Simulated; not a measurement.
# What other settings do to the phonons of Sr3SnO (model cell, started as antiperovskite)

Which inputs matter for the phonons of Sr3SnO (model cell, started as antiperovskite), and which break the run?

Main program and level: unnamed code; DFT PBEsol, scalar-relativistic, plane waves, PAW; PAW set soft_1.

## (1) Set-up

Symmetry: Pm-3m, No. 221, cubic system. Conventional cell: a = 5.092 Å, b = 5.092 Å, c = 5.092 Å, α = 90.00°, β = 90.00°, γ = 90.00°. Sn has 12 Sr at 3.60 Å nearest. Nearest to O lie 6 Sr at 2.55 Å. Nearest to Sr lie 2 O at 2.55 Å. Farther neighbours and most contacts between anions are not listed.

## (2) Modes at Γ

The cell comes from relaxations at this level that are not shown. The zone centre comes first: it holds the modes that light can see, as far as symmetry allows. No field response is asked, since the mesh shows no gap.

File input.yaml:

```yaml
crystal:
  lattice:
    - [5.0922358526, 0.0, 0.0]
    - [0.0, 5.0922358526, 0.0]
    - [0.0, 0.0, 5.0922358526]
  atoms:
    - { symbol: Sn, position: [0.0, 0.0, 0.0] }
    - { symbol: O, position: [0.5, 0.5, 0.5] }
    - { symbol: Sr, position: [0.5, 0.5, 0.0] }
    - { symbol: Sr, position: [0.5, 0.0, 0.5] }
    - { symbol: Sr, position: [0.0, 0.5, 0.5] }
kpoints:
  mp_grid: { grid: [8, 8, 8] }
hamiltonian:
  xc: pbesol
  pseudopotentials: { kind: paw, paw: { folder: soft_1 }, xc_functional: pbe }
scf:
  occupations: { method: methfessel_paxton, width: 0.2 }
output:
  eigenvalues: true
phonons:
  method: dfpt
```

Command:

```
$ dft run input.yaml --threads 4 --pin off --max-ram 16384MiB --backend cpu --events-out ev --progress --plain --runs-dir out
```

Numbers of over 12 decimals in the logs are rounded to 6 here.

Output:

```text
zone centre: on kpoints.mp_grid the ground state, and the responses unless they are solved on pairs of k-points, stand on 125 of the mesh's 512 k-points, reduced under 8 symmetry operations, with k and −k counted as one. Each operation leaves every solved displacement unchanged or reverses it
Engine: dft, aarch64-unknown-linux-gnu
Pseudopotentials: kind: paw
Pseudopotential: Sn, paw, valence charge 14, recommended cutoff 420 eV (normal), soft_1/Sn.paw
Pseudopotential: O, paw, valence charge 6, recommended cutoff 420 eV (normal), soft_1/O.paw
Pseudopotential: Sr, paw, valence charge 10, recommended cutoff 420 eV (normal), soft_1/Sr.paw
Functional definition: PBEsol
  exchange = pbesol_x
  correlation = pbesol_c
Crystal: 5 atoms, lattice volume = 132.046 Å³
Basis set: ecut = 420 eV, 2553 PW (Γ), exchange–correlation on 72×72×72 points (8 copies of the dense FFT grid, shifted against one another)
Bands: 30, of which v1, the nominal top of the filled ones, is band 25 counted from 1 (24 counted from 0)
Symmetry: 48 space group operations
k-points: 125 of 512 (irreducible under 8 space group operations)
Non-local potential: Sn, projectors of the file, l = 0: 2, l = 1: 2, l = 2: 2, l = 3: 1
Non-local potential: O, projectors of the file, l = 0: 2, l = 1: 2, l = 2: 1
Non-local potential: Sr, projectors of the file, l = 0: 3, l = 1: 2, l = 2: 2
PAW form: soft (Blöchl's): semilocal exchange-correlation on the pseudo side does not see the compensation charge
PAW frozen core: Sn, regenerated for the run's functional, and the local potential with it (the file was generated under x = pbe(κ = 0.804, μ = 0.219515), c = pbe(β = 0.066725))
PAW frozen core: O, regenerated for the run's functional, and the local potential with it (the file was generated under x = pbe(κ = 0.804, μ = 0.219515), c = pbe(β = 0.066725))
PAW frozen core: Sr, regenerated for the run's functional, and the local potential with it (the file was generated under x = pbe(κ = 0.804, μ = 0.219515), c = pbe(β = 0.066725))
PAW one-centre angular grid: Sn, 590 points (default); XC on 64 Gauss nodes
PAW one-centre angular grid: O, 110 points (default); XC on 64 Gauss nodes
PAW one-centre angular grid: Sr, 110 points (default); XC on 64 Gauss nodes
Initial density: superposition of atomic densities (chi_scale 0.1, normalization cell, long waves kept (reshape's long-wave potential 0.00 eV rms))
Initial wavefunctions: pseudopotential atomic-orbital guess
Functional: x = pbesol(κ = 0.804, μ = 0.123457), c = pbesol(β = 0.046)
SCF iter   1: F=—  HF=-16995.416485 eV  |F-HF|=—  |Δ(HF+E_count)|=         —  Δρ=1.04e-1  dr2=1.53e1  ethr=3.10e-3  ⟨swp⟩=9.8  Hψ=48901  notcnv=0
automatic band count: the SCF goes on with 35 bands, as 30 were too few: they end inside the smearing window of the response
preconditioner: auto → Kerker (q_TF=auto, 2.321 Å⁻¹)  [metal: Δε(μ)=0.002 eV  Ē_g=15.990 eV  σ=0.200 eV  W_gap=0.01  n_scr=26 (ndim 8)  ℏωp=21.4 eV  f_vac=0.000  D(μ)=0.33/eV (n_scr^D=0)]
SCF iter   2: F=—  HF=-16993.083977 eV  |F-HF|=—  |Δ(HF+E_count)|=    2.33e0  S|Δr|=    0.00e0  Δρ=3.31e-2  dr2=2.04e0  ethr=3.10e-3  ⟨swp⟩=3.0  Hψ=9606  notcnv=0  defer=511
preconditioner: auto → Resta (q_TF=auto, 2.321 Å⁻¹)  ε∞=2.7  [insulator: Δε(μ)=0.260 eV  Ē_g=16.380 eV  σ=0.200 eV  W_gap=0.67  n_scr=26 (ndim 8)  ℏωp=21.4 eV  f_vac=0.000  D(μ)=0.26/eV (n_scr^D=0)  ε∞_Penn≈2.7]
SCF iter   3: F=—  HF=-16992.752661 eV  |F-HF|=—  |Δ(HF+E_count)|=   3.31e-1  S|Δr|=    0.00e0  Δρ=7.16e-3  dr2=1.44e-1  ethr=3.10e-3  ⟨swp⟩=2.3  Hψ=6172  notcnv=0  defer=529
SCF iter   4: F=—  HF=-16992.720757 eV  |F-HF|=—  |Δ(HF+E_count)|=   3.19e-2  S|Δr|=    0.00e0  Δρ=1.63e-3  dr2=3.10e-3  ethr=2.88e-4  ⟨swp⟩=2.2  Hψ=7426  notcnv=0  defer=507
SCF iter   5: F=—  HF=-16992.720500 eV  |F-HF|=—  |Δ(HF+E_count)|=   2.57e-4  S|Δr|=    0.00e0  Δρ=4.35e-4  dr2=2.19e-4  ethr=6.20e-6  ⟨swp⟩=2.2  Hψ=7126  notcnv=0  defer=501
SCF iter   6: F=—  HF=-16992.720527 eV  |F-HF|=—  |Δ(HF+E_count)|=   2.74e-5  S|Δr|=    0.00e0  Δρ=1.30e-4  dr2=3.03e-5  ethr=4.37e-7  ⟨swp⟩=2.0  Hψ=6629  notcnv=0  defer=501
SCF iter   7: F=—  HF=-16992.720519 eV  |F-HF|=—  |Δ(HF+E_count)|=   8.57e-6  S|Δr|=    0.00e0  Δρ=2.90e-5  dr2=1.39e-6  ethr=6.05e-8  ⟨swp⟩=2.0  Hψ=6626  notcnv=0  defer=501
SCF iter   8: F=—  HF=-16992.720518 eV  |F-HF|=—  |Δ(HF+E_count)|=   1.76e-7  S|Δr|=    0.00e0  Δρ=6.70e-6  dr2=9.22e-8  ethr=2.78e-9  ⟨swp⟩=2.1  Hψ=4694  notcnv=0  defer=501
SCF iter   9: F=—  HF=-16992.720518 eV  |F-HF|=—  |Δ(HF+E_count)|=   2.66e-9  S|Δr|=    0.00e0  Δρ=1.04e-6  dr2=1.49e-9  ethr=1.84e-10  ⟨swp⟩=2.0  Hψ=4863  notcnv=0  defer=501
SCF iter  10: F=—  HF=-16992.720518 eV  |F-HF|=—  |Δ(HF+E_count)|=  4.15e-10  S|Δr|=    0.00e0  Δρ=1.68e-7  dr2=2.51e-11  ethr=2.98e-12  ⟨swp⟩=2.1  Hψ=6901  notcnv=0  defer=501
SCF iter  11: F=-16992.720518 eV  HF=-16992.720518 eV  |F-HF|=1.09e-11  |Δ(HF+E_count)|=  3.64e-12  S|Δr|=    0.00e0  Δρ=7.34e-8  dr2=5.52e-12  ethr=1.00e-12  ⟨swp⟩=16.6  Hψ=30089  notcnv=0
SCF 1 converged in 11 iterations: F = -16992.720518 eV  dr2 = 5.52e-12
  greatest PAW one-centre occupation: 0.990 electrons in one spin orbital (limit 2), on the Sn atom at site 0 (counted from 0), in its partial waves of l = 2
DFPT response loops at Γ: preconditioner auto → Kerker (q_TF=auto, 2.321 Å⁻¹) (partly filled bands, converged f_vac=0.000); β = 1.00, the filter's whole step (`scf.mixing.beta` (0.50) is not read by the response loops under this deck's `scf.mixing.preconditioner`; to damp them name `kerker` or `kerker_dos`, under which they read `scf.mixing.beta`, and type it under 1.00, their step now; both keys bind the ground state too); Broyden in place of MSR1
SCF converged after 11 iterations
Stability not checked: this state was not tested for a lower state beside it, because cold or Methfessel-Paxton smearing, or corrected tetrahedra, fill the levels in a way that the test cannot read (fill_not_monotonic; see scf.lower_state_search)
Free energy (F): -16992.720518 eV
Harris-Foulkes:  -16992.720518 eV  (|F-HF|=1.09e-11)
Internal energy: -16992.720954 eV  (E = F + TS)
E sigma→0 (E₀):  -16992.720627 eV
Entropy (-TS):   0.000436 eV (0.087 meV/atom)
Fermi energy:    9.435821 eV
--- Per-component energies (eV) ---
  E_band       = -346.030814
  E_kinetic    = 1039.121400
  E_local      = -3415.816490  (includes V_loc(G=0)·N_el)
  E_nonlocal   = 902.008071
  E_hartree    = 1132.905923
  E_xc         = -719.052419
  E_vxc        = -640.563719  (∫ρ·V_xc dr)
  E_paw        = -12373.114367  (= ΣΔE_a)
  E_vpaw       = -496.592975  (= ΣTr[D̂ρ^β])
  E_aug_tail   = 0.001010  (compensation charges beyond the density's cutoff)
  E_ewald      = -3559.497253
  E_core_change = 0.723171  (= ΣΔE_core)
  E_smearing   = 0.000436  (= −TS)
  E_closure    = 0.000000  (closes the sum)
  Σ components = -16992.720518   (vs F -16992.720518, Δ=0.00e0)
--- Band table (eV; the first three rows and the last of 125) ---
  k-point 0: bands = [... 21 lower, 5.9763, 9.3262, 9.3262, 9.6377, 9.6377, 9.6377, 10.0561, 10.0561, ... 6 higher]
  k-point 1: bands = [... 21 lower, 5.9559, 8.5283, 9.3180, 9.3180, 9.4603, 10.0040, 10.1114, 10.4965, ... 6 higher]
  k-point 2: bands = [... 21 lower, 5.9084, 7.5658, 8.9702, 8.9702, 9.8380, 10.2640, 10.4618, 11.2089, ... 6 higher]
  k-point 124: bands = [... 21 lower, 4.4909, 8.4793, 8.4793, 8.4793, 10.3823, 10.3823, 10.3823, 12.3631, ... 6 higher]
--- Phonons (Γ-DFPT): 4 representative perturbations + reference, on 125 of 512 k-points (Σ response iterations 12) ---
  k mesh reduced under 8 symmetry operations, with k and −k counted as one. Each operation leaves every solved displacement unchanged or reverses it
  ASR residual: 9.141e-5 → 0.000e0 eV/Å²; symmetrization residual: 2.845e-6 eV/Å²
  ASR residual per site (eV/Å²): 1.18e-5 9.14e-5 6.63e-5 6.63e-5 6.63e-5
  Γ frequencies (cm⁻¹): 0.00 0.00 0.00 85.44 85.44 85.44 85.47 85.47 85.47 160.40 160.40 160.40 246.71 246.71 246.71
  non-analytic LO–TO correction: not included (Born effective charges unavailable; polar crystals: no LO–TO splitting at Γ)
```

Run time: 70 s. Hardware: 4 threads of Arm Neoverse V1, shared host; peak memory 1.8 GiB; 4.5 min of CPU time.

In the SCF lines HF is the Harris–Foulkes energy and dr2 the Hartree energy of the density residual, in eV; the loop may stop once dr2 is under the threshold and the program's other checks hold. Hψ counts applications of the Hamiltonian.

Numbers from this step:

```yaml
volume_per_atom: 26.41 Å³
gap_on_the_k_mesh: 0 eV
sum_rule_residual_before_enforcement: 9.14e-5 eV/Å²
point_group: m-3m
highest_optical_mode_at_the_zone_centre_no_lo_to_term: 246.7 cm⁻¹
lowest_optical_zone_centre_mode: 85.44 cm⁻¹
```

Patterns of degenerate modes are one choice out of their space. The modes at Γ (shares of kinetic energy by element, %):

| mode | frequency (cm⁻¹) | symmetry | Sn % | O % | Sr % |
| --- | --- | --- | --- | --- | --- |
| 1 | 0.0 | acoustic | 30 | 4 | 66 |
| 2 | 0.0 | acoustic | 30 | 4 | 66 |
| 3 | 0.0 | acoustic | 30 | 4 | 66 |
| 4 | 85.4 | T1u | 70 | 0 | 30 |
| 5 | 85.4 | T1u | 70 | 0 | 30 |
| 6 | 85.4 | T1u | 70 | 0 | 30 |
| 7 | 85.5 | T2u | 0 | 0 | 100 |
| 8 | 85.5 | T2u | 0 | 0 | 100 |
| 9 | 85.5 | T2u | 0 | 0 | 100 |
| 10 | 160.4 | T1u | 0 | 0 | 100 |
| 11 | 160.4 | T1u | 0 | 0 | 100 |
| 12 | 160.4 | T1u | 0 | 0 | 100 |
| 13 | 246.7 | T1u | 0 | 96 | 4 |
| 14 | 246.7 | T1u | 0 | 96 | 4 |
| 15 | 246.7 | T1u | 0 | 96 | 4 |

Displacements in mode 5 (85.4 cm⁻¹), the largest set to 1:
```
Sn1 -0.21  0.34  1.00
O2   0.04 -0.06 -0.19
Sr3  0.09 -0.15 -0.45
Sr4  0.09 -0.15 -0.44
Sr5  0.10 -0.15 -0.44
```

Displacements in mode 12 (160.4 cm⁻¹), the largest set to 1:
```
Sn1  0.00  0.01  0.00
O2   0.00  0.01  0.00
Sr3  0.00 -0.51 -0.72
Sr4  0.00  1.00  0.37
Sr5  0.00 -0.51  0.37
```

Before it was imposed, the acoustic sum rule was missed by 9.1e-5 eV/Å². Small misses are needed for a sound result but don't prove that mesh and cutoff are converged. The lowest optical mode is real, 85.4 cm⁻¹.

## (3) Response at finite wavevector

Stability and thermal properties need the whole zone. Linear response on a 2×2×2 q mesh gives force constants as far as a supercell of that size would.

Edit input.yaml of step 2 so:

```diff
@@ -22 +22,8 @@
   method: dfpt
+  qmesh: [2, 2, 2]
+  temperatures: { t_max: 1000, t_step: 50 }
+  qpath:
+    path:
+      - [[0.0, 0.0, 0.0], [0.0, 0.5, 0.0], [0.5, 0.5, 0.0], [0.0, 0.0, 0.0], [0.5, 0.5, 0.5], [0.0, 0.5, 0.0]]
+      - [[0.5, 0.5, 0.5], [0.5, 0.5, 0.0]]
+    npoints: 10
```

Output:

```text
[...]
Crystal: 5 atoms, lattice volume = 132.046 Å³
Basis set: ecut = 420 eV, 2553 PW (Γ), exchange–correlation on 72×72×72 points (8 copies of the dense FFT grid, shifted against one another)
Bands: 30, of which v1, the nominal top of the filled ones, is band 25 counted from 1 (24 counted from 0)
Symmetry: 48 space group operations
k-points: 35 of 512
[...]
SCF iter   1: F=—  HF=-16995.417003 eV  |F-HF|=—  |Δ(HF+E_count)|=         —  Δρ=1.04e-1  dr2=1.53e1  ethr=3.10e-3  ⟨swp⟩=10.1  Hψ=13810  notcnv=0
[...]
SCF iter  11: F=-16992.720518 eV  HF=-16992.720518 eV  |F-HF|=0.00e0  |Δ(HF+E_count)|=    0.00e0  S|Δr|=    0.00e0  Δρ=7.24e-8  dr2=5.32e-12  ethr=1.00e-12  ⟨swp⟩=16.3  Hψ=8418  notcnv=0
SCF 1 converged in 11 iterations: F = -16992.720518 eV  dr2 = 5.32e-12
[...]
iter 1 solved again at ethr=1.01e-6 eV; its pass at ethr=3.10e-3 eV (dr2=5.05e-4 eV) is discarded
SCF iter   1: F=—  HF=-16992.720522 eV  |F-HF|=—  |Δ(HF+E_count)|=         —  Δρ=2.62e-6  dr2=3.69e-9  ethr=1.01e-6  ⟨swp⟩=4.4  Hψ=9308  notcnv=0
eigensolver tolerance schedule: the retry pair's looser diagonalisation over-reported the residual by 136995.61 of it (diagonalisation noise at an unbounded share of the residual, at the tolerance the schedule requests for it); recorded, not acted on — ethr = c·dr2/N_el stays at c = 1.0e-1
[...]
SCF iter   2: F=—  HF=-16992.720518 eV  |F-HF|=—  |Δ(HF+E_count)|=   3.92e-6  S|Δr|=    0.00e0  Δρ=1.16e-6  dr2=5.57e-10  ethr=7.38e-12  ⟨swp⟩=5.0  Hψ=3680  notcnv=0
[...]
SCF iter  10: F=-16992.720518 eV  HF=-16992.720518 eV  |F-HF|=0.00e0  |Δ(HF+E_count)|=  7.28e-12  S|Δr|=    0.00e0  Δρ=1.71e-9  dr2=3.90e-15  ethr=1.00e-12  ⟨swp⟩=3.1  Hψ=2260  notcnv=0
SCF 2 converged in 10 iterations: F = -16992.720518 eV  dr2 = 3.90e-15
phonons: the bands overlap, so this run is a metal and interpolates without the dipole-dipole term. If the crystal is really an insulator or semiconductor, its LO-TO splitting is missing
NSCF: frozen V_eff on 35 k-points
[...]
DFPT response loops at q = (0, 0, 0) (fractional): preconditioner auto → Kerker (q_TF=auto, 2.321 Å⁻¹) (partly filled bands, converged f_vac=0.000); β = 1.00, the filter's whole step (`scf.mixing.beta` (0.50) is not read by the response loops under this deck's `scf.mixing.preconditioner`; to damp them name `kerker` or `kerker_dos`, under which they read `scf.mixing.beta`, and type it under 1.00, their step now; both keys bind the ground state too); Broyden in place of MSR1
[...]
SCF converged after 11 iterations
[...]
Free energy (F): -16992.720518 eV
[...]
Internal energy: -16992.720954 eV  (E = F + TS)
E sigma→0 (E₀):  -16992.720627 eV
Entropy (-TS):   0.000436 eV (0.087 meV/atom)
Fermi energy:    9.435821 eV
[...]
--- Band table (eV; the first three rows and the last of 35) ---
  k-point 0: bands = [... 21 lower, 5.9763, 9.3262, 9.3262, 9.6377, 9.6377, 9.6377, 10.0561, 10.0561, ... 6 higher]
  k-point 1: bands = [... 21 lower, 5.9559, 8.5283, 9.3180, 9.3180, 9.4603, 10.0040, 10.1114, 10.4965, ... 6 higher]
  k-point 2: bands = [... 21 lower, 5.9084, 7.5658, 8.9702, 8.9702, 9.8380, 10.2640, 10.4618, 11.2089, ... 6 higher]
  k-point 34: bands = [... 21 lower, 4.4909, 8.4793, 8.4793, 8.4793, 10.3823, 10.3823, 10.3823, 12.3631, ... 6 higher]
--- Phonons (Γ-DFPT): 4 representative perturbations + reference (Σ response iterations 12) ---
  ASR residual: 9.284e-5 → 0.000e0 eV/Å²; symmetrization residual: 3.209e-6 eV/Å²
  ASR residual per site (eV/Å²): 1.38e-5 9.28e-5 7.01e-5 7.01e-5 7.01e-5
[...]
--- Phonons (arbitrary-q DFPT): 4 irreducible q on the 2×2×2 mesh ---
  q = [0.0000, 0.0000, 0.0000] (star 1, of the zone-centre solve; hermiticity 1.07e-6, symmetrization 1.61e-11): -0.00 -0.00 0.00 85.44 85.44 85.44 85.47 85.47 85.47 160.40 160.40 160.40 246.71 246.71 246.71
  q = [0.0000, 0.0000, -0.5000] (star 3, 9 solved perturbations in 975 linear systems a pass and spin channel, the states on 125 of 512 k-point pairs; hermiticity 1.10e-6, symmetrization 3.30e-8): 66.79 66.79 74.31 74.31 89.46 95.97 103.89 103.89 118.71 148.70 148.70 156.89 251.05 251.05 345.82
[...]
sum rule: each row above includes the acoustic sum rule's correction from the zone centre's row sums; it moved no ω² by more than (1.26 cm⁻¹)²
  mesh force constants: q→R imaginary residual 5.02e-18; ASR residual 9.284e-5 → 0.000e0 eV/Å²; symmetrization residual 5.329e-15 eV/Å²
  interpolated dispersion: 62 rows × 15 modes
  density of states and harmonic sums: on the 12×12×12 q-mesh, interpolated from the force constants of a 2×2×2 supercell (no non-analytic term)
  largest difference from the sums on the solved wave vectors: F 8.42e-2 eV, S 1.16e-4 and C_V 3.22e-5 eV/K
  zero-point energy: 0.129982 eV/cell   skipped modes (ω ≤ 0): 3   left out of the sums: 1.16e-4 of the cell's modes: C_V's classical limit lies that fraction below 3 k_B per atom; for a crystal, a wire or a layer, F and S can be off by more, and a phonons.interpolated_qmesh denser along its periods is the remedy for the sampling
```

It took 5.1 min on 4 threads; peak memory 1.6 GiB; 20 min of CPU time.

Numbers from this step:

* sum-rule residual before enforcement: 9.28e-5 eV/Å²
* lowest frequency on the path: 0 cm⁻¹
* highest frequency on the path or at a solved wavevector: 345.8 cm⁻¹
* mean frequency: 139.8 cm⁻¹
* Debye temperature (second moment): 302 K
* logarithmic mean frequency: 118.8 cm⁻¹
* lowest mode on the q mesh (acoustic modes at Γ apart): 29.8 cm⁻¹
* zero-point energy per atom: 26 meV
* heat capacity at 300 K: 23.76 J/(mol atoms K)
* vibrational entropy at 300 K: 39.59 J/(mol atoms K)
* edges of the widest gap between branches, on path and mesh: 218, 246.7 cm⁻¹

Frequencies (cm⁻¹) solved at each irreducible wavevector; negative means imaginary. Frequencies by wavevector, by row:

| q in reciprocal lattice units | star | mode 1 | mode 2 | mode 3 | mode 4 | mode 13 | mode 14 | mode 15 |
| --- | --- | --- | --- | --- | --- | --- | --- | --- |
| 0 0 0 | 1 | 0 | 0 | 0 | 85.4 | 246.7 | 246.7 | 246.7 |
| 0 0 -0.5 | 3 | 66.8 | 66.8 | 74.3 | 74.3 | 251.1 | 251.1 | 345.8 |
| 0 -0.5 -0.5 | 3 | 36.4 | 82.5 | 84.9 | 84.9 | 248.2 | 316.9 | 316.9 |
| -0.5 -0.5 -0.5 | 1 | 29.8 | 29.8 | 29.8 | 87.7 | 324 | 324 | 324 |

Symmetry leaves 4 wavevectors to solve. The lowest mode among them, the acoustic zeros apart, lies at q = (-0.5, -0.5, -0.5) and is real, 29.8 cm⁻¹.

(Continued in part 2 of 2.)

[Logs are printed without paths, hosts, clocks, repeated set-up lines and the standing remarks that a program may print on its own settings, such as how far it seeks lower states.]

[Hosts, paths, dates, database ids (printed as entryN), source tags and the programs' standing remarks are cut or masked in the printed files.]
